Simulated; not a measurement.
**Cs3P (model cell, started as anti-ReO3 type): phonon inputs changed**

Wanted: the effect of changed and faulty phonon settings on Cs3P (model cell, started as anti-ReO3 type).

Calculated with an electronic-structure code; DFT PBEsol, scalar-relativistic, plane waves, PAW.

This is a report of a sequence of runs, with most program output left out.

The structure was built from a prototype and need not be the compound's stable phase.

## 1. Set-up

It takes space group Pm-3m (No. 221, cubic). The conventional cell has a = 6.945 Å, b = 6.945 Å, c = 6.945 Å, α = 90.00°, β = 90.00°, γ = 90.00°. Nearest to P lie 6 Cs at 3.47 Å. Cs has 2 P at 3.47 Å nearest. Farther neighbours are not listed.

Structure file:

```cif
data_structure
_symmetry_space_group_name_H-M 'P 1'
_symmetry_Int_Tables_number 1
_cell_length_a 6.9449
_cell_length_b 6.9449
_cell_length_c 6.9449
_cell_angle_alpha 90.000
_cell_angle_beta 90.000
_cell_angle_gamma 90.000
_cell_volume 334.96
loop_
_atom_site_label
_atom_site_type_symbol
_atom_site_fract_x
_atom_site_fract_y
_atom_site_fract_z
_atom_site_occupancy
P1 P 0.00000 0.00000 0.00000 1
Cs2 Cs 0.50000 0.00000 0.00000 1
Cs3 Cs 0.00000 0.50000 0.00000 1
Cs4 Cs 0.00000 0.00000 0.50000 1
```

## 2. Linear response at the zone centre

The cell comes from relaxations at this level that are not shown. The zone centre is the only wavevector solved here; it holds the modes that light can see, as far as symmetry allows. No field response is asked, since the mesh shows no gap.

The input, input.yaml:

```yaml
crystal:
  lattice:
    - [6.9449009463, 0.0, 0.0]
    - [0.0, 6.9449009463, 0.0]
    - [0.0, 0.0, 6.9449009463]
  atoms:
    - { symbol: P, position: [0.0, 0.0, 0.0] }
    - { symbol: Cs, position: [0.5, 0.0, 0.0] }
    - { symbol: Cs, position: [0.0, 0.5, 0.0] }
    - { symbol: Cs, position: [0.0, 0.0, 0.5] }
kpoints:
  mp_grid: { grid: [6, 6, 6] }
hamiltonian:
  xc: pbesol
scf:
  occupations: { method: methfessel_paxton, width: 0.15 }
output:
  eigenvalues: true
phonons:
  method: dfpt
```

Command:

```
$ dft run input.yaml --threads 4 --pin off --max-ram 7168MiB --backend cpu --events-out ev --progress --plain --runs-dir out
```

Elapsed: 54 s, on 4 threads of Arm Neoverse V1, shared host; peak memory 2.2 GiB.

This step gave:

```
volume per atom                                         : 83.74 Å³
gap on the k-mesh                                       : 0 eV
sum-rule residual before enforcement                    : 4.86e-5 eV/Å²
point group                                             : m-3m
highest optical mode at the zone centre (no LO-TO term) : 116.6 cm⁻¹
lowest optical zone-centre mode                         : 11.21 cm⁻¹
```

Patterns of degenerate modes are one choice out of their space. The modes at Γ (shares of kinetic energy by element, %):

```tsv
mode	frequency (cm⁻¹)	symmetry	P %	Cs %
1	0.0	acoustic	7	93
2	0.0	acoustic	7	93
3	0.0	acoustic	7	93
4	11.2	T2u	0	100
5	11.2	T2u	0	100
6	11.2	T2u	0	100
7	29.1	T1u	19	81
8	29.1	T1u	19	81
9	29.1	T1u	19	81
10	116.6	T1u	74	26
11	116.6	T1u	74	26
12	116.6	T1u	74	26
```

Displacements in mode 7 (29.1 cm⁻¹), the largest set to 1:
```
P1   0.01  0.00  1.00
Cs2  0.00  0.00 -0.48
Cs3  0.00  0.00 -0.48
Cs4  0.00  0.00  0.73
```

Displacements in mode 12 (116.6 cm⁻¹), the largest set to 1:
```
P1   1.00  0.00  0.00
Cs2 -0.28  0.00  0.00
Cs3  0.03  0.00  0.00
Cs4  0.03  0.00  0.00
```

Before it was imposed, the acoustic sum rule was missed by 4.9e-5 eV/Å². Small misses are needed for a sound result but don't prove that mesh and cutoff are converged. The lowest optical mode is real, 11.2 cm⁻¹.

## 3. Test: three SCF iterations

The change under test: three SCF iterations. The ground state may not be reached.

input.yaml, as its differences from that of step 2:

```diff
@@ -16,2 +16,3 @@
   occupations: { method: methfessel_paxton, width: 0.15 }
+  max_iter: 3
 output:
```

Wall time 7.9 s (4 threads); peak memory 0.78 GiB.

The run stopped without converging, so none of its numbers is a property of the system.

The fault put into the input: too few SCF iterations.

## 4. Test: listed wavevectors

The change under test: listed wavevectors. Wavevectors can be solved one by one, with no interpolation.

input.yaml, as its differences from that of step 3:

```diff
@@ -16,3 +16,2 @@
   occupations: { method: methfessel_paxton, width: 0.15 }
-  max_iter: 3
 output:
@@ -21 +20,2 @@
   method: dfpt
+  qpoints: [[0.5, 0, 0], [0.5, 0.5, 0], [0.25, 0, 0]]
```

The job ended after 9 s (4 threads; peak memory 1.3 GiB).

The run ended with an error after its SCF cycle had converged; no result of it is taken.

The program's message: “the 6x6x6 k mesh cannot serve 1 of the 3 requested q, among them q = (0.25, 0, 0) of phonons.qpoints (the mesh's divisions times q: (1.5, 0, 0)), which it misses, and this state has partly filled band …”

## 5. Test: a typed displacement of 0.01 Å

The change under test: a typed displacement of 0.01 Å. A short step drowns in force noise and a long one picks up anharmonic terms. Against the base run the input also has finite displacements, to which this key belongs, in place of linear response, in the unit cell.

input.yaml, as its differences from that of step 4:

```diff
@@ -19,3 +19,4 @@
 phonons:
-  method: dfpt
-  qpoints: [[0.5, 0, 0], [0.5, 0.5, 0], [0.25, 0, 0]]
+  method: fd
+  supercell: [1, 1, 1]
+  amplitude: 0.01
```

Wall time 19 s (4 threads); peak memory 0.81 GiB.

Numbers from this step:

```yaml
sum_rule_residual_before_enforcement: 3.00e-4 eV/Å²
lowest_optical_zone_centre_mode: 11.2 cm⁻¹
```

Patterns of degenerate modes are one choice out of their space. Modes at Γ, with each element's share of the kinetic energy:

(Unchanged from step 2.)

With finite displacements and a typed displacement of 0.01 Å in place of linear response, the modes at Γ move by less than 0.1 cm⁻¹.

## 6. What came out

| Property | Result |
| --- | --- |
| highest optical mode at the zone centre (no LO-TO term), base | 117 cm⁻¹ |
| lowest optical zone-centre mode, base | 11.2 cm⁻¹ |
| highest optical mode at the zone centre (no LO-TO term), a typed displacement of 0.01 Å | 117 cm⁻¹ |
| lowest optical zone-centre mode, a typed displacement of 0.01 Å | 11.2 cm⁻¹ |

In words: With three SCF iterations the run did not converge: too few SCF iterations. With listed wavevectors the run ended with an error. With finite displacements and a typed displacement of 0.01 Å in place of linear response, the modes at Γ move by less than 0.1 cm⁻¹. With no gap, or one that is small against the smearing, the frequencies hang on the k mesh and the smearing, most of all near Kohn anomalies. An optical mode within 15 cm⁻¹ of zero is at the mercy of small errors in the force constants, and even its sign is uncertain. Spin-orbit coupling is left out, which can matter for the heavy elements here. The starting cell was built on a prototype and not taken from a measurement, so the phase need not exist. These are harmonic frequencies at zero temperature: anharmonic shifts, linewidths and thermal expansion are left out.

[Logs are printed without paths, hosts, clocks, repeated set-up lines and the standing remarks that a program may print on its own settings, such as how far it seeks lower states.]

[Hosts, paths, dates, database ids (printed as entryN), source tags and the programs' standing remarks are cut or masked in the printed files.]
